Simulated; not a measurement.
Entries from a set of simulations; values are calculated unless marked as measured.

## Simulated STM of Mo2NO2 MXene, 2 layers, AB

The cell holds 10 atoms: 4 O, 4 Mo and 2 N. Its edges and angles: a = 3.142 Å, b = 3.142 Å, c = 28.234 Å, α = 90.0°, β = 90.0°, γ = 120.0°. Vacuum lies along c.

```xyz
10
Lattice="3.1422 0.0000 0.0000 -1.5711 2.7212 0.0000 0.0000 0.0000 28.2338" Properties=species:S:1:pos:R:3
O     0.0000    1.8141    8.5000
Mo    1.5711    0.9071    9.5395
N     0.0000    0.0000   10.5825
Mo    0.0000    1.8141   11.6260
O     1.5711    0.9071   12.6604
O     1.5711    0.9071   15.5733
Mo    0.0000    0.0000   16.6078
N     0.0000    1.8141   17.6513
Mo    1.5711    0.9071   18.6942
O     0.0000    0.0000   19.7338
```

- method: plane-wave DFT, PBE-D3(BJ), built-in PAW; Tersoff-Hamann images (and 3 further levels or steps)
- program: unnamed code
- settings of one run: cutoff 420 eV, 24×24×1 k-mesh, Fermi-Dirac occupations, smearing width 0.05 eV, surface Mo2NO2 MXene, 2 layers, AB, biases (-1.2, -2, -2.8, 1.2, 2, 2.8) V, heights (3, 5) Å
- cost: 6 runs, 6.6 min in all on 4 threads of Arm Neoverse V1, shared host (the runs of this entry)
- notes: The program’s warnings: xc potential rough in thin density. The first relaxation ran with spin and lost its moment, and the later runs have none; other magnetic states were not tried. Spin-orbit coupling is left out, which matters for the bands of elements this heavy. The MXene’s terminations sit over the metal atoms of its far layer; the site over carbon or nitrogen, which some compounds prefer, was not run.
- work function: 6.11 eV
- filled states, sample bias -1.2 V, setpoint the mean density at 3 Å: corrugation 0.31 Å, highest over O
- filled states, sample bias -1.2 V, setpoint the mean density at 5 Å: corrugation 0.073 Å, highest over O
- filled states, sample bias -2 V, setpoint the mean density at 3 Å: corrugation 0.32 Å, highest over O
- filled states, sample bias -2 V, setpoint the mean density at 5 Å: corrugation 0.079 Å, highest over O
- filled states, sample bias -2.8 V, setpoint the mean density at 3 Å: corrugation 0.30 Å, highest over O
- filled states, sample bias -2.8 V, setpoint the mean density at 5 Å: corrugation 0.073 Å, highest over O
- empty states, sample bias +1.2 V, setpoint the mean density at 3 Å: corrugation 0.28 Å, highest over O
- empty states, sample bias +1.2 V, setpoint the mean density at 5 Å: corrugation 0.055 Å, highest over O
- empty states, sample bias +2 V, setpoint the mean density at 3 Å: corrugation 0.26 Å, highest over O
- empty states, sample bias +2 V, setpoint the mean density at 5 Å: corrugation 0.039 Å, highest over O
- empty states, sample bias +2.8 V, setpoint the mean density at 3 Å: corrugation 0.059 Å, highest over O
- empty states, sample bias +2.8 V, setpoint the mean density at 5 Å: corrugation 0.0090 Å, too flat to name a site

The bright spots lie over O in the filled states and over O in the empty states, with corrugations from 0.0090 to 0.32 Å. Between 3 and 5 Å the density falls as exp(−2κz) with κ from 1.08 to 1.52 Å⁻¹, so the current drops by a factor of 8.7 to 21 per ångström.

[Logs are printed without paths, hosts, clocks, repeated set-up lines and the standing remarks that a program may print on its own settings, such as how far it seeks lower states.]

[Hosts, paths, dates, database ids (printed as entryN), source tags and the programs' standing remarks are cut or masked in the printed files.]
